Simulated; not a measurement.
```
! title: Fe wire along [110], 23 atoms a period: bands along the axis
! method: DFT PBE, plane waves, PAW; relaxation of a wire's period; PAW set soft_1 (and 1 further level or step)
! program: unnamed code
! settings of one run: cutoff 420 eV, 1×1×20 k-mesh, Fermi-Dirac occupations, smearing width 0.05 eV, collinear spin, PAW set soft 1, starting moments on Fe, summing to 55.2 μB
! cost: 2 runs, 49 min in all on 4 threads of Arm Neoverse V1, shared host (the runs of this entry)
! notes: The run is spin-polarised, with a total moment of 60.79 μB a cell (absolute 63.16). Values taken over the cell’s volume include its vacuum. No search over magnetic orders was made; another may lie lower.
! cell length, PBE: 3.831 Å
! absolute moment, PBE: 63.2 μB
! ballistic conductance by band crossings, a lower bound, PBE: 6.5 G₀
CELL_PARAMETERS angstrom
15.29000 0.00000 0.00000
0.00000 14.80400 0.00000
0.00000 0.00000 3.83057
ATOMIC_POSITIONS crystal
Fe 0.30672 0.50002 0.00000
Fe 0.40271 0.36172 0.00000
Fe 0.50000 0.23219 0.00000
Fe 0.50000 0.50002 0.00000
Fe 0.59729 0.36172 0.00000
Fe 0.69328 0.50002 0.00000
Fe 0.21590 0.50002 0.50000
Fe 0.30488 0.37160 0.50000
Fe 0.30488 0.62843 0.50000
Fe 0.40723 0.23834 0.50000
Fe 0.40325 0.50002 0.50000
Fe 0.40723 0.76169 0.50000
Fe 0.50000 0.36705 0.50000
Fe 0.50000 0.63298 0.50000
Fe 0.59277 0.23834 0.50000
Fe 0.59675 0.50002 0.50000
Fe 0.59277 0.76169 0.50000
Fe 0.69512 0.37160 0.50000
Fe 0.69512 0.62843 0.50000
Fe 0.78410 0.50002 0.50000
Fe 0.40271 0.63831 0.00000
Fe 0.50000 0.76784 0.00000
Fe 0.59729 0.63831 0.00000
```

[Logs are printed without paths, hosts, clocks, repeated set-up lines and the standing remarks that a program may print on its own settings, such as how far it seeks lower states.]

[Hosts, paths, dates, database ids (printed as entryN), source tags and the programs' standing remarks are cut or masked in the printed files.]
